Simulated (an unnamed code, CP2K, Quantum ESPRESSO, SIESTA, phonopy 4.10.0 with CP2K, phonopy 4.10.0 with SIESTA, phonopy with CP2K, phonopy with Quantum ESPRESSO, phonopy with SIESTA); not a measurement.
# Cs3SI (Pm-3m): zone-centre modes from displaced atoms, part 2 of 2

Wanted: relaxed cell and Γ modes of Cs3SI (Pm-3m), from more than one program.

Quantum ESPRESSO 7.5; DFT LDA, scalar-relativistic, plane waves, JTH PAW pseudopotentials (first level; the others are named where they enter).

So far, highest optical zone-centre mode (no LO-TO term) (cm⁻¹): step 5 (from forces to phonons, Quantum ESPRESSO LDA (own cell)) 167.

The structure was built from a prototype and need not be the compound's stable phase.

## 7. Force constants by phonopy, SIESTA LDA DZP

Level of this step: DFT LDA, numerical atomic orbitals (DZP), PseudoDojo norm-conserving pseudopotentials converted to PSML (phonopy 4.10.0 with SIESTA).

Contents of phonons.py:

```python
import numpy as np
import phonopy

ph = phonopy.load('phonopy_disp.yaml', produce_fc=False, is_nac=False)
f = np.load('forces.npy')
ph.forces = f - f.mean(axis=1, keepdims=True)
ph.produce_force_constants()
ph.symmetrize_force_constants()
ph.run_qpoints([[0, 0, 0]])
print('THz', np.round(ph.qpoints.frequencies[0], 3))
ph.set_irreps([0, 0, 0], degeneracy_tolerance=0.05)
ph.show_irreps()
```

The run is started by

```console
$ python phonons.py
```

The program printed:

```text
THz [-1.012 -1.012 -1.012 -0.833 -0.833 -0.833 -0.    -0.    -0.     1.44
  1.44   1.44   6.803  6.803  6.803]

-------------------------------
  Irreducible representations
-------------------------------
q-point: [0. 0. 0.]
Point group: m-3m
Point group at q-point: m-3m

Original rotation matrices:

     1         2         3         4         5         6
 --------  --------  --------  --------  --------  --------
  1  0  0  -1  0  0   0 -1  0   0  1  0  -1  0  0   1  0  0
  0  1  0   0 -1  0   1  0  0  -1  0  0   0 -1  0   0  1  0
  0  0  1   0  0 -1   0  0  1   0  0 -1   0  0  1   0  0 -1

     7         8         9        10        11        12
 --------  --------  --------  --------  --------  --------
  0  1  0   0 -1  0   1  0  0  -1  0  0   0 -1  0   0  1  0
 -1  0  0   1  0  0   0 -1  0   0  1  0  -1  0  0   1  0  0
  0  0  1   0  0 -1   0  0 -1   0  0  1   0  0 -1   0  0  1

    13        14        15        16        17        18
 --------  --------  --------  --------  --------  --------
 -1  0  0   1  0  0   0  1  0   0 -1  0   0  0  1   0  0 -1
  0  1  0   0 -1  0   1  0  0  -1  0  0   1  0  0  -1  0  0
  0  0 -1   0  0  1   0  0 -1   0  0  1   0  1  0   0 -1  0

    19        20        21        22        23        24
 --------  --------  --------  --------  --------  --------
  0  0  1   0  0 -1   0  0  1   0  0 -1   0  0  1   0  0 -1
  0 -1  0   0  1  0  -1  0  0   1  0  0   0  1  0   0 -1  0
  1  0  0  -1  0  0   0 -1  0   0  1  0  -1  0  0   1  0  0

    25        26        27        28        29        30
 --------  --------  --------  --------  --------  --------
  0  0 -1   0  0  1   0  0 -1   0  0  1   0  0 -1   0  0  1
  1  0  0  -1  0  0   0 -1  0   0  1  0  -1  0  0   1  0  0
  0 -1  0   0  1  0  -1  0  0   1  0  0   0  1  0   0 -1  0

    31        32        33        34        35        36
 --------  --------  --------  --------  --------  --------
  0  0 -1   0  0  1   0  1  0   0 -1  0   1  0  0  -1  0  0
[...]
37        38        39        40        41        42
 --------  --------  --------  --------  --------  --------
[...]
43        44        45        46        47        48
 --------  --------  --------  --------  --------  --------
[...]
Transformation matrix:

 1.000  0.000  0.000
 0.000  1.000  0.000
 0.000  0.000  1.000

Rotation matrices after transformation matrix:

     E         i        C4        S4       C4^2       sgh
 --------  --------  --------  --------  --------  --------
[...]
C4        S4       C4^2       sgh       C2        sgd
 --------  --------  --------  --------  --------  --------
[...]
C4^2       sgh       C2        sgd       C3        S6
 --------  --------  --------  --------  --------  --------
[...]
C2        sgd       C3        S6        C4        S4
 --------  --------  --------  --------  --------  --------
[...]
C3        S6        C2        sgd       C3        S6
 --------  --------  --------  --------  --------  --------
[...]
C4        S4        C3        S6        C4        S4
 --------  --------  --------  --------  --------  --------
[...]
0  1  0   0 -1  0   0  0  1   0  0 -1   0  0  1   0  0 -1
  1  0  0  -1  0  0   1  0  0  -1  0  0   0 -1  0   0  1  0

    C3        S6        C2        sgd       C3        S6
 --------  --------  --------  --------  --------  --------
  0 -1  0   0  1  0  -1  0  0   1  0  0   0 -1  0   0  1  0
  0  0  1   0  0 -1   0  0  1   0  0 -1   0  0 -1   0  0  1
 -1  0  0   1  0  0   0  1  0   0 -1  0   1  0  0  -1  0  0

    C2        sgd       C3        S6        C4        S4
 --------  --------  --------  --------  --------  --------
 -1  0  0   1  0  0   0  1  0   0 -1  0   1  0  0  -1  0  0
  0  0 -1   0  0  1   0  0 -1   0  0  1   0  0 -1   0  0  1
  0 -1  0   0  1  0  -1  0  0   1  0  0   0  1  0   0 -1  0

Character table:

  1 (  -1.012): T2u
    ( 3,   0.0) ( 3, 180.0) ( 1, 180.0) ( 1,   0.0) ( 1, 180.0) ( 1,   0.0)
    ( 1, 180.0) ( 1,   0.0) ( 1, 180.0) ( 1,   0.0) ( 1,   0.0) ( 1, 180.0)
    ( 1, 180.0) ( 1,   0.0) ( 1,   0.0) ( 1, 180.0) ( 0,   0.0) ( 0,   0.0)
    ( 1,   0.0) ( 1, 180.0) ( 0,   0.0) ( 0,   0.0) ( 1, 180.0) ( 1,   0.0)
    ( 0,   0.0) ( 0,   0.0) ( 1,   0.0) ( 1, 180.0) ( 0,   0.0) ( 0,   0.0)
    ( 1, 180.0) ( 1,   0.0) ( 0,   0.0) ( 0,   0.0) ( 1, 180.0) ( 1,   0.0)
    ( 0,   0.0) ( 0,   0.0) ( 1,   0.0) ( 1, 180.0) ( 0,   0.0) ( 0,   0.0)
    ( 1,   0.0) ( 1, 180.0) ( 0,   0.0) ( 0,   0.0) ( 1, 180.0) ( 1,   0.0)

  4 (  -0.833): T1u
    ( 3,   0.0) ( 3, 180.0) ( 1,   0.0) ( 1, 180.0) ( 1, 180.0) ( 1,   0.0)
    ( 1,   0.0) ( 1, 180.0) ( 1, 180.0) ( 1,   0.0) ( 1, 180.0) ( 1,   0.0)
    ( 1, 180.0) ( 1,   0.0) ( 1, 180.0) ( 1,   0.0) ( 0,   0.0) ( 0,   0.0)
    ( 1, 180.0) ( 1,   0.0) ( 0,   0.0) ( 0,   0.0) ( 1,   0.0) ( 1, 180.0)
    ( 0,   0.0) ( 0,   0.0) ( 1, 180.0) ( 1,   0.0) ( 0,   0.0) ( 0,   0.0)
    ( 1,   0.0) ( 1, 180.0) ( 0,   0.0) ( 0,   0.0) ( 1,   0.0) ( 1, 180.0)
    ( 0,   0.0) ( 0,   0.0) ( 1, 180.0) ( 1,   0.0) ( 0,   0.0) ( 0,   0.0)
    ( 1, 180.0) ( 1,   0.0) ( 0,   0.0) ( 0,   0.0) ( 1,   0.0) ( 1, 180.0)

  7 (  -0.000): T1u
[...]
10 (   1.440): T1u
[...]
13 (   6.803): T1u
    ( 3,   0.0) ( 3, 180.0) ( 1,   0.0) ( 1, 180.0) ( 1, 180.0) ( 1,   0.0)
    ( 1,   0.0) ( 1, 180.0) ( 1, 180.0) ( 1,   0.0) ( 1, 180.0) ( 1,   0.0)
    ( 1, 180.0) ( 1,   0.0) ( 1, 180.0) ( 1,   0.0) ( 0,   0.0) ( 0,   0.0)
    ( 1, 180.0) ( 1,   0.0) ( 0,   0.0) ( 0,   0.0) ( 1,   0.0) ( 1, 180.0)
    ( 0,   0.0) ( 0,   0.0) ( 1, 180.0) ( 1,   0.0) ( 0,   0.0) ( 0,   0.0)
    ( 1,   0.0) ( 1, 180.0) ( 0,   0.0) ( 0,   0.0) ( 1,   0.0) ( 1, 180.0)
    ( 0,   0.0) ( 0,   0.0) ( 1, 180.0) ( 1,   0.0) ( 0,   0.0) ( 0,   0.0)
    ( 1, 180.0) ( 1,   0.0) ( 0,   0.0) ( 0,   0.0) ( 1,   0.0) ( 1, 180.0)
```

Worked out from the results:

```yaml
highest_optical_zone_centre_mode_no_lo_to_term: 226.9 cm⁻¹
lowest_optical_zone_centre_mode: -33.77 cm⁻¹
```

No LO-TO term; unit eigenvectors of the mass-weighted matrix. The modes at Γ (shares of kinetic energy by element, %) (negative means imaginary):

| mode | frequency (cm⁻¹) | symmetry | I % | S % | Cs % |
| --- | --- | --- | --- | --- | --- |
| 1 | -33.8 | T2u | 0 | 0 | 100 |
| 2 | -33.8 | T2u | 0 | 0 | 100 |
| 3 | -33.8 | T2u | 0 | 0 | 100 |
| 4 | -27.8 | T1u | 61 | 1 | 38 |
| 5 | -27.8 | T1u | 61 | 1 | 38 |
| 6 | -27.8 | T1u | 61 | 1 | 38 |
| 7 | 0.0 | T1u | 23 | 6 | 71 |
| 8 | 0.0 | T1u | 23 | 6 | 72 |
| 9 | 0.0 | T1u | 23 | 6 | 71 |
| 10 | 48.0 | T1u | 16 | 16 | 67 |
| 11 | 48.0 | T1u | 16 | 16 | 67 |
| 12 | 48.0 | T1u | 16 | 16 | 67 |
| 13 | 226.9 | T1u | 0 | 77 | 23 |
| 14 | 226.9 | T1u | 0 | 77 | 23 |
| 15 | 226.9 | T1u | 0 | 77 | 23 |

Displacements in mode 1 (-33.8 cm⁻¹), the largest set to 1:
```
I1   0.00  0.00  0.00
S2   0.00  0.00  0.00
Cs3 -0.12  0.11  0.00
Cs4  0.12  0.00  1.00
Cs5  0.00 -0.11 -1.00
```

Displacements in mode 15 (226.9 cm⁻¹), the largest set to 1:
```
I1   0.00 -0.01  0.00
S2   0.00  1.00  0.90
Cs3  0.00  0.01 -0.24
Cs4  0.00 -0.26  0.01
Cs5  0.00  0.01  0.01
```

The highest optical mode goes from 167 cm⁻¹ in the first level to 227 cm⁻¹ in the same cell.

## 8. Side by side: Quantum ESPRESSO LDA JTH PAW 40 (own cell) and SIESTA LDA DZP

Both runs label their modes, so like is set beside like.

Numbers from this step:

```
root-mean-square difference : 31.76 cm⁻¹
largest difference          : 59.6 cm⁻¹
```

Optical modes, paired by symmetry label. Frequencies side by side, by row:

| q (reciprocal lattice) | mode | Quantum ESPRESSO LDA JTH PAW 40 (own cell) (cm⁻¹) | SIESTA LDA DZP (cm⁻¹) |
| --- | --- | --- | --- |
| 0 0 0 | 1 | -37.08 | -27.77 |
| 0 0 0 | 2 | -37.08 | -27.77 |
| 0 0 0 | 3 | -37.08 | -27.77 |
| 0 0 0 | 4 | -29.8 | -33.77 |
| 0 0 0 | 5 | -29.8 | -33.77 |
| 0 0 0 | 6 | -29.8 | -33.77 |
| 0 0 0 | 10 | 28.57 | 48.04 |
| 0 0 0 | 11 | 28.57 | 48.04 |
| 0 0 0 | 12 | 28.57 | 48.04 |
| 0 0 0 | 13 | 167.3 | 226.9 |
| 0 0 0 | 14 | 167.3 | 226.9 |
| 0 0 0 | 15 | 167.3 | 226.9 |

The largest difference on the solved modes is 59.6 cm⁻¹, 36 % of the first level's highest frequency, on a mode that goes from 167 to 227 cm⁻¹.

## 9. Forces on displaced atoms, CP2K GFN1-xTB

Extended tight binding keeps a minimal basis and fitted matrix elements, to save cost against DFT; its parameters were fitted to molecules.

This step: GFN1-xTB tight binding, periodic (CP2K 2026.2).

Contents of forces.py:

```python
import os
import numpy as np
from ase.io import read, write
from ase.calculators.cp2k import CP2K
from glob import glob

INP = '''&FORCE_EVAL
 &DFT
  &QS
   METHOD xTB
   EPS_DEFAULT 1E-12
   &XTB
    GFN_TYPE 1
    DO_EWALD T
    CHECK_ATOMIC_CHARGES F
   &END
  &END
  &POISSON
   &EWALD
    EWALD_TYPE SPME
    ALPHA 1.0
    GMAX 75
   &END
  &END
  &KPOINTS
   SCHEME MONKHORST-PACK 4 4 4
   GAMMA_CENTERED T
  &END
  &SCF
   EPS_SCF 1E-6
   SCF_GUESS ATOMIC
   ADDED_MOS 10
   &DIAGONALIZATION
   &END
   &MIXING
    METHOD BROYDEN_MIXING
    ALPHA 0.2
    NBUFFER 10
   &END
   &SMEAR
    METHOD FERMI_DIRAC
    ELECTRONIC_TEMPERATURE 300
   &END
  &END
 &END
&END'''

def calculator(label):
    return CP2K(command='mpirun -n 4 cp2k.psmp -s', label=label, xc=None, basis_set=None, basis_set_file=None, potential_file=None,
                pseudo_potential=None, cutoff=None, max_scf=200, poisson_solver=None, stress_tensor=False, print_level='MEDIUM', inp=INP)

forces = []
for name in sorted(glob('POSCAR-*')):
    atoms = read(name, format='vasp')
    atoms.calc = calculator(name.replace('POSCAR', 'disp'))
    forces.append(atoms.get_forces())
    print(name, 'energy', round(atoms.get_potential_energy(), 6), 'eV  largest force', round(float(abs(forces[-1]).max()), 5), 'eV/A', flush=True)
    atoms.calc.close()
np.save('forces.npy', np.array(forces))
```

Contents of POSCAR:

```
I  S  Cs
 1.0000000000000000
     6.4139106000000004    0.0000000000000000    0.0000000000000000
     0.0000000000000000    6.4139106000000004    0.0000000000000000
     0.0000000000000000    0.0000000000000000    6.4139106000000004
 I   S   Cs 
   1   1   3
Direct
  0.0000000000000000  0.0000000000000000  0.0000000000000000
  0.5000000000000000  0.5000000000000000  0.5000000000000000
  0.5000000000000000  0.5000000000000000  0.0000000000000000
  0.5000000000000000  0.0000000000000000  0.5000000000000000
  0.0000000000000000  0.5000000000000000  0.5000000000000000
```

Contents of displace.py:

```python
import phonopy
from phonopy.interface.calculator import read_crystal_structure, write_supercells_with_displacements

cell, info = read_crystal_structure('POSCAR', interface_mode='vasp')
ph = phonopy.Phonopy(cell, supercell_matrix=[1, 1, 1], primitive_matrix='P')
ph.generate_displacements(distance=0.03)
write_supercells_with_displacements('vasp', ph.supercell, ph.supercells_with_displacements)
ph.save('phonopy_disp.yaml')
print(len(ph.supercells_with_displacements), 'displaced supercells of', len(ph.supercell), 'atoms')
```

The run is started by

```console
$ python displace.py
$ python forces.py
```

The program printed:

```text
POSCAR-001 energy -229.523642 eV  largest force 0.02522 eV/A
POSCAR-002 energy -229.523259 eV  largest force 0.0629 eV/A
POSCAR-003 energy -229.523103 eV  largest force 0.04966 eV/A
```

Numbers from this step:

- net force left over, by displaced cell: 0, 0, 0 eV/Å

The largest force components lie between 0.025 and 0.063 eV/Å.

## 10. From forces to phonons, CP2K GFN1-xTB

phonons.py is that of step 7.

The run is started by

```console
$ python phonons.py
```

The program printed:

```text
THz [-0.     0.     0.     1.423  1.423  1.423  2.066  2.066  2.066  2.379
  2.379  2.379  4.169  4.169  4.169]

-------------------------------
  Irreducible representations
-------------------------------
q-point: [0. 0. 0.]
Point group: m-3m
Point group at q-point: m-3m

Original rotation matrices:

     1         2         3         4         5         6
 --------  --------  --------  --------  --------  --------
  1  0  0  -1  0  0   0 -1  0   0  1  0  -1  0  0   1  0  0
  0  1  0   0 -1  0   1  0  0  -1  0  0   0 -1  0   0  1  0
  0  0  1   0  0 -1   0  0  1   0  0 -1   0  0  1   0  0 -1

     7         8         9        10        11        12
 --------  --------  --------  --------  --------  --------
[...]
13        14        15        16        17        18
 --------  --------  --------  --------  --------  --------
[...]
37        38        39        40        41        42
[...]
43        44        45        46        47        48
[...]
Transformation matrix:

 1.000  0.000  0.000
 0.000  1.000  0.000
[...]
C2        sgd       C3        S6        C4        S4
[...]
C3        S6        C2        sgd       C3        S6
[...]
C4        S4        C3        S6        C4        S4
[...]
C3        S6        C2        sgd       C3        S6
 --------  --------  --------  --------  --------  --------
[...]
C2        sgd       C3        S6        C4        S4
 --------  --------  --------  --------  --------  --------
[...]
0  0 -1   0  0  1   0  0 -1   0  0  1   0  0 -1   0  0  1
  0 -1  0   0  1  0  -1  0  0   1  0  0   0  1  0   0 -1  0

Character table:

  1 (  -0.000): T1u
    ( 3,   0.0) ( 3, 180.0) ( 1,   0.0) ( 1, 180.0) ( 1, 180.0) ( 1,   0.0)
    ( 1,   0.0) ( 1, 180.0) ( 1, 180.0) ( 1,   0.0) ( 1, 180.0) ( 1,   0.0)
    ( 1, 180.0) ( 1,   0.0) ( 1, 180.0) ( 1,   0.0) ( 0,   0.0) ( 0,   0.0)
[...]
4 (   1.423): T1u
[...]
7 (   2.066): T2u
[...]
10 (   2.379): T1u
[...]
13 (   4.169): T1u
[...]
( 0,   0.0) ( 0,   0.0) ( 1, 180.0) ( 1,   0.0) ( 0,   0.0) ( 0,   0.0)
    ( 1, 180.0) ( 1,   0.0) ( 0,   0.0) ( 0,   0.0) ( 1,   0.0) ( 1, 180.0)
```

Numbers from this step:

| Quantity | Value |
| --- | --- |
| highest optical zone-centre mode (no LO-TO term) | 139.1 cm⁻¹ |
| lowest optical zone-centre mode | 47.48 cm⁻¹ |

No LO-TO term; unit eigenvectors of the mass-weighted matrix. Modes at Γ, with each element's share of the kinetic energy:

| mode | frequency (cm⁻¹) | symmetry | I % | S % | Cs % |
| --- | --- | --- | --- | --- | --- |
| 1 | 0.0 | T1u | 23 | 6 | 71 |
| 2 | 0.0 | T1u | 23 | 6 | 71 |
| 3 | 0.0 | T1u | 23 | 6 | 72 |
| 4 | 47.5 | T1u | 76 | 4 | 21 |
| 5 | 47.5 | T1u | 76 | 4 | 21 |
| 6 | 47.5 | T1u | 76 | 4 | 21 |
| 7 | 68.9 | T2u | 0 | 0 | 100 |
| 8 | 68.9 | T2u | 0 | 0 | 100 |
| 9 | 68.9 | T2u | 0 | 0 | 100 |
| 10 | 79.4 | T1u | 1 | 0 | 99 |
| 11 | 79.4 | T1u | 1 | 0 | 99 |
| 12 | 79.4 | T1u | 1 | 0 | 99 |
| 13 | 139.1 | T1u | 0 | 90 | 9 |
| 14 | 139.1 | T1u | 0 | 90 | 9 |
| 15 | 139.1 | T1u | 0 | 90 | 9 |

Displacements in mode 6 (47.5 cm⁻¹), the largest set to 1:
```
I1   0.28  1.00  0.12
S2  -0.13 -0.45 -0.06
Cs3 -0.06 -0.22 -0.05
Cs4 -0.06 -0.40 -0.03
Cs5 -0.11 -0.22 -0.03
```

Displacements in mode 8 (68.9 cm⁻¹), the largest set to 1:
```
I1   0.00  0.00  0.00
S2   0.00  0.00  0.00
Cs3  0.01 -0.11  0.00
Cs4 -0.01  0.00  1.00
Cs5  0.00  0.11 -1.00
```

The highest optical mode goes from 167 cm⁻¹ in the first level to 139 cm⁻¹ in the same cell, which was relaxed with LDA and not with GFN1-xTB. The imaginary modes of the first level are gone.

## 11. Side by side: Quantum ESPRESSO LDA JTH PAW 40 (own cell) and CP2K GFN1-xTB

Worked out from the results:

| Quantity | Value |
| --- | --- |
| root-mean-square difference | 71.19 cm⁻¹ |
| largest difference | 98.7 cm⁻¹ |

Optical modes, paired by symmetry label. Frequencies side by side, by row:

| q (reciprocal lattice) | mode | Quantum ESPRESSO LDA JTH PAW 40 (own cell) (cm⁻¹) | CP2K GFN1-xTB (cm⁻¹) |
| --- | --- | --- | --- |
| 0 0 0 | 1 | -37.08 | 47.48 |
| 0 0 0 | 2 | -37.08 | 47.48 |
| 0 0 0 | 3 | -37.08 | 47.48 |
| 0 0 0 | 4 | -29.8 | 68.9 |
| 0 0 0 | 5 | -29.8 | 68.9 |
| 0 0 0 | 6 | -29.8 | 68.9 |
| 0 0 0 | 10 | 28.57 | 79.37 |
| 0 0 0 | 11 | 28.57 | 79.37 |
| 0 0 0 | 12 | 28.57 | 79.37 |
| 0 0 0 | 13 | 167.3 | 139.1 |
| 0 0 0 | 14 | 167.3 | 139.1 |
| 0 0 0 | 15 | 167.3 | 139.1 |

The largest difference on the solved modes is 98.7 cm⁻¹, 59 % of the first level's highest frequency, on a mode that goes from 30i to 69 cm⁻¹.

## 12. All levels side by side

Results are set side by side.

Optical modes at the zone centre, no LO-TO term. Levels:

| level | volume (Å³/atom) | highest (cm⁻¹) | median (cm⁻¹) | lowest optical (cm⁻¹) | imaginary modes |
| --- | --- | --- | --- | --- | --- |
| Quantum ESPRESSO LDA JTH PAW 40 (own cell) | 52.77 | 167.3 | -0.6 | -37.1 | 6 |
| SIESTA LDA DZP | 52.77 | 226.9 | 10.1 | -33.8 | 6 |
| CP2K GFN1-xTB | 52.77 | 139.1 | 74.1 | 47.5 | 0 |

The highest mode spans 139.1 to 226.9 cm⁻¹ over the rows.

## 13. Results

| Property | Result |
| --- | --- |
| space group after relaxation | Pm-3m |
| highest and lowest optical mode, Quantum ESPRESSO LDA JTH PAW 40 (own cell) | 167 and -37 cm⁻¹ |
| highest and lowest optical mode, SIESTA LDA DZP | 227 and -34 cm⁻¹ |
| highest and lowest optical mode, CP2K GFN1-xTB | 139 and 48 cm⁻¹ |
| highest optical zone-centre mode (no LO-TO term) (first level) | 167.3 cm⁻¹ |

In words: With Quantum ESPRESSO LDA the optical modes of Cs3SI at the zone centre run from 37i to 167 cm⁻¹, so the structure is a saddle point at this level. Without the LO-TO term the highest polar mode is the transverse one. In the first level's cell, SIESTA LDA DZP misses Quantum ESPRESSO LDA JTH PAW 40 by 19 %, and CP2K GFN1-xTB, the farthest, misses it by 43 % of its highest frequency (root mean square). SIESTA LDA DZP and CP2K GFN1-xTB stand 47 % apart by the same measure. Imaginary modes count as negative numbers here; near zero a small change of the force constants moves a frequency far, so these shares overstate differences in soft modes and another measure could rank the levels otherwise. Only Quantum ESPRESSO LDA JTH PAW 40 (own cell) and SIESTA LDA DZP have imaginary modes at the zone centre. No LO-TO term was added to the displaced-cell results, so polar modes near Γ lack their splitting. Fitted and semiempirical models are trusted only near the systems that they were fitted to. These are harmonic frequencies at zero temperature: anharmonic shifts and linewidths and thermal expansion are left out. Spin-orbit coupling is left out, which can matter for the heavy elements here. The unnamed code's run uses PAW files made for PBE under another functional. The structure is a hypothetical one, built on a prototype.

[Host names and launcher messages were left out of these logs when they were recorded.]

[Logs are printed without paths, hosts, clocks, repeated set-up lines and the standing remarks that a program may print on its own settings, such as how far it seeks lower states.]

[Hosts, paths, dates, database ids (printed as entryN), source tags and the programs' standing remarks are cut or masked in the printed files.]
